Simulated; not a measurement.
# Graphene on SnS2: bands of a van der Waals stack, part 4 of 4

On which sheet do the band edges of graphene on SnS2 lie? Spin–orbit coupling is left out of the bands unless a step names it.

DFT, PBEsol, plane-wave PAW, default files, scalar-relativistic.

So far, work function, upper face (eV): step 2 (relaxing the atoms) 4.32; step 3 (effective bands) 4.49.

## 4. Unfolding onto the lower sheet

The supercell folds the bands of 4 small cells together. Projecting each state on the small cell's wave vectors undoes that and gives the initial-state part of what angle-resolved photoemission maps, without matrix elements.

Input file input.yaml:

```yaml
crystal:
  lattice:
    - [7.35984688, 0.0, 0.0]
    - [-3.67992344, 6.373814366, 0.0]
    - [0.0, 0.0, 20.272064295]
  atoms:
    - { symbol: C, position: [0.111089959, 0.222179918, 0.6533936185] }
    - { symbol: C, position: [0.1110712189, 0.5555356095, 0.6525802057] }
    - { symbol: C, position: [0.111089959, 0.888910041, 0.6533936185] }
    - { symbol: C, position: [0.4444389844, 0.2222194922, 0.653608439] }
    - { symbol: C, position: [0.4444643905, 0.5555356095, 0.6525802057] }
    - { symbol: C, position: [0.4444643905, 0.8889287811, 0.6525802057] }
    - { symbol: C, position: [0.7777805078, 0.2222194922, 0.653608439] }
    - { symbol: C, position: [0.7777805078, 0.5555610156, 0.653608439] }
    - { symbol: C, position: [0.777820082, 0.888910041, 0.6533936185] }
    - { symbol: C, position: [0.2222251754, 0.1111125877, 0.6536256507] }
    - { symbol: C, position: [0.2222019718, 0.4444039436, 0.652590949] }
    - { symbol: C, position: [0.2222019718, 0.7777980282, 0.652590949] }
    - { symbol: C, position: [0.5555759347, 0.1111518694, 0.653366894] }
    - { symbol: C, position: [0.5555759347, 0.4444240653, 0.653366894] }
    - { symbol: C, position: [0.5555960564, 0.7777980282, 0.652590949] }
    - { symbol: C, position: [0.8888874123, 0.1111125877, 0.6536256507] }
    - { symbol: C, position: [0.8888481306, 0.4444240653, 0.653366894] }
    - { symbol: C, position: [0.8888874123, 0.7777748246, 0.6536256507] }
    - { symbol: S, position: [0.3337579793, 0.1668789896, 0.4916579498] }
    - { symbol: S, position: [0.3333333333, 0.6666666667, 0.4916427281] }
    - { symbol: S, position: [0.8331210104, 0.1668789896, 0.4916579498] }
    - { symbol: S, position: [0.8331210104, 0.6662420207, 0.4916579498] }
    - { symbol: Sn, position: [0.1665506572, 0.3331013144, 0.419503492] }
    - { symbol: Sn, position: [0.1665506572, 0.8334493428, 0.419503492] }
    - { symbol: Sn, position: [0.6666666667, 0.3333333333, 0.4193891066] }
    - { symbol: Sn, position: [0.6668986856, 0.8334493428, 0.419503492] }
    - { symbol: S, position: [0.0, 0.0, 0.3476623268] }
    - { symbol: S, position: [0.0001471089, 0.5000735545, 0.3477988142] }
    - { symbol: S, position: [0.4999264455, -0.0001471089, 0.3477988142] }
    - { symbol: S, position: [0.4999264455, 0.5000735545, 0.3477988142] }
kpoints:
  mp_grid: { grid: [6, 6, 1] }
scf:
  occupations: { method: fermi_dirac, width: 0.05 }
  n_extra_bands: 24
hamiltonian:
  xc: pbesol
  pseudopotentials: { kind: paw }
output:
  forces: true
  write_potential: true
  volumetric_format: []
  eigenstates:
    kpoints:
      - [-0.33333333, -0.33333333, 0.0]
      - [-0.375, -0.375, 0.0]
      - [-0.41666667, -0.41666667, 0.0]
      - [-0.45833333, -0.45833333, 0.0]
      - [0.5, 0.5, 0.0]
      - [0.45833333, 0.45833333, 0.0]
      # [... 29 more points ...]
      - [-0.25, 0.5, 0.0]
      - [-0.29166667, -0.41666667, 0.0]
    e_range: [-6.0, 4.0]
    unfold:
      supercell_matrix: [[2, 0, 0], [0, 2, 0], [0, 0, 1]]
      layers: { axis: 3, edges: [0.01245, 0.572639, 0.988926] }
efield:
  axis: 3
  dipole_correction: true
```

On the command line:

```console
dft run input.yaml --threads 4 --pin off --max-ram 20480MiB --backend cpu --events-out ev --progress --plain --runs-dir out
```

Numbers of over 12 decimals in the logs are rounded to 6 here.

What it wrote:

```text
[...]
Crystal: 30 atoms, lattice volume = 950.969 Å³
Basis set: ecut = 420 eV, 18583 PW (Γ), exchange–correlation on 100×100×288 points (8 copies of the dense FFT grid, shifted against one another)
Bands: 112, of which v1, the nominal top of the filled ones, is band 88 counted from 1 (87 counted from 0)
Symmetry: 6 space group operations
[...]
k-points: 7 of 36 (time reversal used)
[...]
SCF iter   1: F=—  HF=-35323.701759 eV  |F-HF|=—  |Δ(HF+E_count)|=         —  Δρ=3.68e-3  dr2=3.70e-1  ethr=1.77e-3  p=0.374 e·Å  D=7.12e-2 V/Å  ΔV_dip=-1.44 eV  dr2_dipole=1.12e-1  V_vac-E_F(+/−)=4.16/5.61 eV  ⟨swp⟩=8.0  Hψ=3660  notcnv=0  defer=41
[...]
SCF iter  11: F=-35323.594835 eV  HF=-35323.594835 eV  |F-HF|=1.51e-8  |Δ(HF+E_count)|=   2.87e-8  Δρ=1.07e-6  dr2=2.31e-8  ethr=5.68e-11  p=0.207 e·Å  D=3.94e-2 V/Å  ΔV_dip=-0.80 eV  dr2_dipole=6.72e-9  V_vac-E_F(+/−)=4.49/5.29 eV  ⟨swp⟩=46.4  Hψ=8616  notcnv=0
SCF 1 converged in 11 iterations: F = -35323.594835 eV  dr2 = 2.31e-8
[...]
SCF converged after 11 iterations
Free energy (F): -35323.594835 eV
[...]
Internal energy: -35323.583485 eV  (E = F + TS)
E sigma→0 (E₀):  -35323.589160 eV
Entropy (-TS):   -0.011350 eV (-0.378 meV/atom)
Fermi energy:    0.673425 eV
Dipole field:    D = 0.039467 V/Å  (p = 0.207416 e·Å, saw-weighted, corrected)
Work function:   Φ+ = 4.4893 eV   Φ− = 5.2894 eV
[...]
--- Forces (eV/Å), atoms counted from 1 ---
  atom   1  C      0.00000000    -0.00480025     0.02098992
  atom   2  C     -0.00061886    -0.00035730     0.03600304
  atom   3  C     -0.00415714     0.00240012     0.02098992
  atom   4  C      0.00310151     0.00179066     0.02719041
  atom   5  C      0.00061886    -0.00035730     0.03600304
  atom   6  C      0.00000000     0.00071460     0.03600304
  atom   7  C     -0.00310151     0.00179066     0.02719041
  atom   8  C      0.00000000    -0.00358132     0.02719041
  atom   9  C      0.00415714     0.00240012     0.02098992
  atom  10  C     -0.00303806    -0.00175403     0.02899695
  atom  11  C      0.00000000     0.00582803     0.02794724
  atom  12  C      0.00504722    -0.00291401     0.02794724
  atom  13  C      0.00000000    -0.00177602     0.02649695
  atom  14  C     -0.00153808     0.00088801     0.02649695
  atom  15  C     -0.00504722    -0.00291401     0.02794724
  atom  16  C      0.00303806    -0.00175403     0.02899695
  atom  17  C      0.00153808     0.00088801     0.02649695
  atom  18  C     -0.00000000     0.00350805     0.02899695
  atom  19  S     -0.01248121    -0.00720603    -0.03961865
  atom  20  S      0.00000000     0.00000000    -0.02355654
  atom  21  S      0.01248121    -0.00720603    -0.03961865
  atom  22  S     -0.00000000     0.01441206    -0.03961865
  atom  23  Sn    -0.00000000     0.02549384    -0.01736607
  atom  24  Sn     0.02207831    -0.01274692    -0.01736607
  atom  25  Sn    -0.00000000     0.00000000    -0.03348704
  atom  26  Sn    -0.02207831    -0.01274692    -0.01736607
  atom  27  S      0.00000000    -0.00000000    -0.05347927
  atom  28  S     -0.00422138    -0.00243722    -0.07380297
  atom  29  S      0.00000000     0.00487443    -0.07380297
  atom  30  S      0.00422138    -0.00243722    -0.07380297
  max |Σ_I F_I| component: 1.24e-5 eV/Å
--- Band table (eV; the first three rows and the last of 7) ---
  k-point 0: bands = [... 84 lower, -1.0051, -1.0051, 0.6701, 0.6701, 0.6793, 0.8713, 0.8713, 0.8725, ... 20 higher]
  k-point 1: bands = [... 84 lower, -1.1131, -0.9255, -0.0331, -0.0303, 0.8057, 0.9826, 0.9867, 1.7498, ... 20 higher]
  k-point 2: bands = [... 84 lower, -1.0489, -0.8956, -0.8751, -0.8577, 1.1710, 1.5761, 1.5778, 2.0199, ... 20 higher]
  k-point 6: bands = [... 84 lower, -1.2630, -1.1286, -1.0773, -1.0157, 1.8523, 1.9331, 1.9776, 2.0098, ... 20 higher]
```

Run time: 4 min. Hardware: 4 threads of Arm Neoverse V1, shared host; peak memory 4 GiB.

A(k,E), total over k along the path and E. Zero: Fermi level.

Ten even steps from '_' (0.09 eV⁻¹) to '@' (4.06 eV⁻¹), each cell a mean:
```
::....____..::--....____....____......::..______________..::
..........::--------..______..::::..____::..________......::
--------::::::::....--::..::--::::--..__..::______....------
______________________::--::..____..::::__....__..::--....__
________________________..____________::::..::--::::..______
________________________________________..--==**--..________
__________________________________________..::::::__________
__________________________________________....__....________
________________________________________....______..________
______........__......::::::::::::......::..........::______
::::----======----==**##%%##++========++++======--::----::::
**++----++++**######**%%@@@@##++====++++====++++++****++++**
----==##**++++**++==**%%**##%%%%++------........::::--++----
..::++++----==--::--**::..::==++##==::::::..::::::....::::..
::====..::--::....**::..____::----**==::--==--::::::::..::::
##==..::--::....====..________--::::++**####++====----::::**
++----++--....====..__________..--....--******====--==++**++
--****========++::______________..::..::..::==--==++**%%++--
####++--==++++::__________________::--..__..::****##**==++##
##++++==--==--..__________________..--::....--------++****##
####++++++==::____________________..::--------::------==**##
::--====--..::..__________________..____==######++------::::
```
Columns: k along the path (Å⁻¹) from 0 to 2.69; rows upwards: E (eV) from -5.7 to 1.98.

A(k,E), top over k along the path and E. Zero: Fermi level.

Ten even steps from '_' (0.02 eV⁻¹) to '@' (2.54 eV⁻¹), each cell a mean:
```
--::..__..::----..______________..::..--::____________..::--
..__________....________________________--::________........
________________________________________..::..____....______
__________________________________________..::..::..________
____________________________________________::--::__________
____________________________________________..==..__________
____________________________________________::..::__________
__________________________________________....__::..________
________________________________________....______::..______
________________________________________..________..::______
______..::--::..______________________..____________::..____
......::==++--::__________________..::::____________..::....
__..::**++::......________________::--::______________::..__
..::**++..______..______________......::::..::--::....::::..
--**++....________..____________..____..--==::..::--::..----
@@++::....__________..________..________--==::......------@@
##==----::..__________________________..--::::......::**@@%%
==##++====--..________________________::__..--::--==**##**==
**++--....----..________..__________::..____::%%%%##++----**
--::--::........__________________..::____..======--======--
..::::==::--::____________________..::__..==++--==++==::....
__..::::::..==::__________________::____==%%@@@@**--..______
```
Columns: k along the path (Å⁻¹) from 0 to 2.69; rows upwards: E (eV) from -5.7 to 1.98.

A(k,E), bottom over k along the path and E. Zero: Fermi level.

Ten even steps from '0' (0.03 eV⁻¹) to '9' (4.01 eV⁻¹), each cell a mean:
```
000000000001110000000000000000
111111223310001221000000000011
333322211122123222100000001233
000000000002321001220000012110
000000000000100000022110121000
000000000000000000001233210000
000000000000000000000011100000
000000000000000000000000000000
000000000000000000000000000000
000011000112222221111111000000
122332233467875434444444322221
543222357768997543344445565455
233333444468678742111111123322
001222331262123463110000000100
000013211520001236421111100000
000122014300000222565433321000
001321134100000021124444323100
013212341000000012001111232310
232233320000000002200000122232
533323200000000000210000012335
653332000000000000022100001356
123210000000000000002211113321
```
Columns: k along the path (Å⁻¹) from 0 to 2.69; rows upwards: E (eV) from -5.7 to 1.98.

Peaks of A(k,E) at the labelled points: for each region the eleven nearest the zero at most, each over 6 % of that point's highest, and the highest may be left out; weight and spread sum the levels within three half widths or 0.3 eV, so near peaks share levels. Peaks of the spectral function, the first 40 of 45 rows:

| point | weight on | E (eV) | A (1/eV) | weight near the peak | rms spread of levels (eV) |
| --- | --- | --- | --- | --- | --- |
| K | total | -5.14 | 3.754 | 4.422 | 0.28 |
| K | total | -4.64 | 3.844 | 4.327 | 0.268 |
| K | total | -3.58 | 4.177 | 2.567 | 0.038 |
| K | total | -2.08 | 3.197 | 2.052 | 0.059 |
| K | total | 1.18 | 1.751 | 1.036 | 0.021 |
| K | total | 1.8 | 1.121 | 0.647 | 0.13 |
| K | top | -4.56 | 2.291 | 1.359 | 0.051 |
| K | top | -3.56 | 3.731 | 2.37 | 0.038 |
| K | top | -2.04 | 0.31 | 0.169 | 0.12 |
| K | top | 1.82 | 0.957 | 0.642 | 0.129 |
| K | bottom | -5.16 | 3.366 | 2.942 | 0.208 |
| K | bottom | -4.76 | 2.156 | 2.942 | 0.208 |
| K | bottom | -3.6 | 0.454 | 0.196 | 0.038 |
| K | bottom | -2.08 | 2.896 | 1.883 | 0.043 |
| K | bottom | 1.18 | 1.59 | 0.988 | 0.004 |
| Γ | total | -4.56 | 0.61 | 0.37 | 0.056 |
| Γ | total | -2.08 | 4.584 | 5.007 | 0.243 |
| Γ | total | -1.7 | 4.062 | 5.007 | 0.243 |
| Γ | total | 0.22 | 0.577 | 1.2 | 0.232 |
| Γ | total | 0.82 | 1.721 | 0.999 | 0 |
| Γ | top | -5.62 | 0.207 | 0.118 | 0.045 |
| Γ | top | -4.56 | 0.555 | 0.369 | 0.056 |
| Γ | top | -3.44 | 0.068 | 0.021 | 0.021 |
| Γ | top | -2.82 | 0.149 | 0.106 | 0.219 |
| Γ | top | -2.32 | 0.072 | 0.116 | 0.293 |
| Γ | top | 0.2 | 0.327 | 0.201 | 0.025 |
| Γ | bottom | -2.08 | 4.534 | 4.97 | 0.243 |
| Γ | bottom | -1.7 | 4.036 | 4.97 | 0.243 |
| Γ | bottom | 0.82 | 1.65 | 0.978 | 0 |
| M | total | -5.64 | 3.788 | 2.961 | 0.14 |
| M | total | -4.56 | 3.113 | 1.877 | 0.056 |
| M | total | -3.84 | 2.26 | 1.993 | 0.202 |
| M | total | -3.46 | 2.189 | 1.993 | 0.202 |
| M | total | -2.82 | 1.444 | 0.64 | 0.018 |
| M | total | -1.9 | 2.897 | 1.998 | 0.08 |
| M | total | 0.14 | 2.986 | 2.266 | 0.099 |
| M | top | -5.62 | 3.236 | 1.981 | 0.029 |
| M | top | -4.56 | 2.678 | 1.728 | 0.056 |
| M | top | -2.82 | 1.091 | 0.64 | 0.017 |
| M | top | 0.2 | 1.999 | 1.254 | 0.021 |

From the Fermi level. Planar mean, electrostatic potential against z:

| z (Å) | planar mean, electrostatic potential (eV) |
| --- | --- |
| 0.0 | 4.88 |
| 0.5 | 5.08 |
| 1.0 | 5.27 |
| 1.5 | 5.29 |
| 2.0 | 5.29 |
| 2.5 | 5.29 |
| 3.0 | 5.29 |
| 3.5 | 5.29 |
| 4.0 | 5.29 |
| 4.5 | 5.28 |
| 5.0 | 5.22 |
| 5.5 | 4.98 |
| 6.0 | 3.77 |
| 6.5 | -1.36 |
| 7.0 | -5.57 |
| 7.5 | -6.34 |
| 8.0 | -4.90 |
| 8.5 | -2.22 |
| 9.0 | -4.84 |
| 9.5 | -6.25 |
| 10.0 | -5.64 |
| 10.5 | -1.64 |
| 11.0 | 3.52 |
| 11.5 | 4.44 |
| 12.0 | 3.60 |
| 12.5 | -1.42 |
| 13.0 | -22.3 |
| 13.5 | -21.8 |
| 14.0 | -1.22 |
| 14.5 | 3.52 |
| 15.0 | 4.32 |
| 15.5 | 4.46 |
| 16.0 | 4.48 |
| 16.5 | 4.49 |
| 17.0 | 4.49 |
| 17.5 | 4.49 |
| 18.0 | 4.49 |
| 18.5 | 4.49 |
| 19.0 | 4.49 |
| 19.5 | 4.58 |
| 20.0 | 4.78 |

Regions along c: top from 11.6 to 20.0 Å, bottom from 0.3 to 11.6 Å.

States with weight above 0.08 nearest the zero at K of the zone, within the window kept, -6.0 to 2.0 eV (levels that the program groups as degenerate share a row):

| E (eV) | weight, total | weight, top | weight, bottom |
| --- | --- | --- | --- |
| -4.57 | 0.44 | 0.44 | 0.00 |
| -3.62 | 0.87 | 0.74 | 0.12 |
| -3.56 | 0.85 | 0.81 | 0.04 |
| -3.53 | 0.85 | 0.81 | 0.03 |
| -2.12 | 1.00 | 0.02 | 0.98 |
| -2.03 | 0.98 | 0.08 | 0.90 |
| 1.18 | 1.00 | 0.01 | 0.99 |
| 1.78 | 0.21 | 0.21 | 0.00 |
| 1.81 | 0.20 | 0.20 | 0.00 |
| 1.85 | 0.19 | 0.19 | 0.00 |

States with weight above 0.08 nearest the zero at Γ of the zone, within the window kept, -6.0 to 2.0 eV (levels that the program groups as degenerate share a row):

| E (eV) | weight, total | weight, top | weight, bottom |
| --- | --- | --- | --- |
| -4.62 | 0.12 | 0.12 | 0.00 |
| -4.51 | 0.13 | 0.13 | 0.00 |
| -2.81 | 0.08 | 0.08 | 0.00 |
| -2.30 | 1.00 | 0.03 | 0.97 |
| -2.07 | 2.00 | 0.00 | 2.00 |
| -1.68 | 2.00 | 0.00 | 2.00 |
| 0.20 | 0.10 | 0.10 | 0.00 |
| 0.20 | 0.10 | 0.10 | 0.00 |
| 0.82 | 1.00 | 0.02 | 0.98 |

States with weight above 0.08 nearest the zero at M of the zone, within the window kept, -6.0 to 2.0 eV (levels that the program groups as degenerate share a row):

| E (eV) | weight, total | weight, top | weight, bottom |
| --- | --- | --- | --- |
| -3.45 | 0.33 | 0.03 | 0.31 |
| -2.81 | 0.64 | 0.64 | 0.00 |
| -1.97 | 0.66 | 0.02 | 0.64 |
| -1.97 | 0.33 | 0.01 | 0.32 |
| -1.81 | 0.67 | 0.00 | 0.66 |
| -1.81 | 0.33 | 0.00 | 0.33 |
| 0.00 | 0.67 | 0.01 | 0.66 |
| 0.01 | 0.33 | 0.00 | 0.33 |
| 0.20 | 0.63 | 0.62 | 0.01 |
| 0.20 | 0.63 | 0.62 | 0.01 |

The largest force component on a free atom is 0.074 eV/Å. The relaxation held a dispersion term that this run leaves out, so the two needn't agree; the term doesn't enter the levels. The work function differs by 0.17 eV from that of the relaxation's coarser mesh, a measure of the mesh error.

## 5. Results

```yaml
least_gap_of_the_main_run_on_its_meshes_and_path: under 0.05 eV or none
work_function_upper_face: 4.49 eV
strongest_listed_peak_within_13_ev_of_the_zero_at_1486p7_ev: 12.6 eV binding, mostly S 3s
strongest_listed_peak_within_13_ev_of_the_zero_at_21p2_ev: 6.5 eV binding, mostly C 2p
```

**Reading.** Graphene on SnS2 has no clear gap on its mesh. At 21.2 eV the valence spectrum has its highest listed peaks within 10.8 eV at 4.5 eV (C 2p), 5.2 eV (C 2p), 6.0 eV (C 2p), 6.5 eV (C 2p) and 7.1 eV (C 2p). At 1486.7 eV the valence spectrum has its highest listed peaks within 23.8 eV at 1.9 eV (S 3p), 3.6 eV (S 3p), 12.6 eV (S 3s), 14.1 eV (mixed, S 3s leading) and 22.1 eV (Sn 4d). The shell named is the one with most of the intensity, cross sections included, not always the one with most states there. In the main run, from 1486.7 eV towards hard X-rays the S 3s share grows by 11 points, as its cross section falls more slowly with photon energy than those of the shells it gains on. With unfolded onto the lower sheet's zone, the work function stays within 0.02 eV. Semilocal functionals put filled localised shells such as Sn 4d too near the top of the filled states. Spin–orbit coupling is left out, which matters for the heavy atoms here. Unfolded onto one sheet's zone, the other sheet's bands appear as copies of varying weight, since they don't share its period.

[Logs are printed without paths, hosts, clocks, repeated set-up lines and the standing remarks that a program may print on its own settings, such as how far it seeks lower states.]

[Hosts, paths, dates, database ids (printed as entryN), source tags and the programs' standing remarks are cut or masked in the printed files.]

[Maps of the electrostatic potential energy from the program leave out the sawtooth potential of an applied field or a dipole correction, so their vacuum need not be flat; work functions include it.]
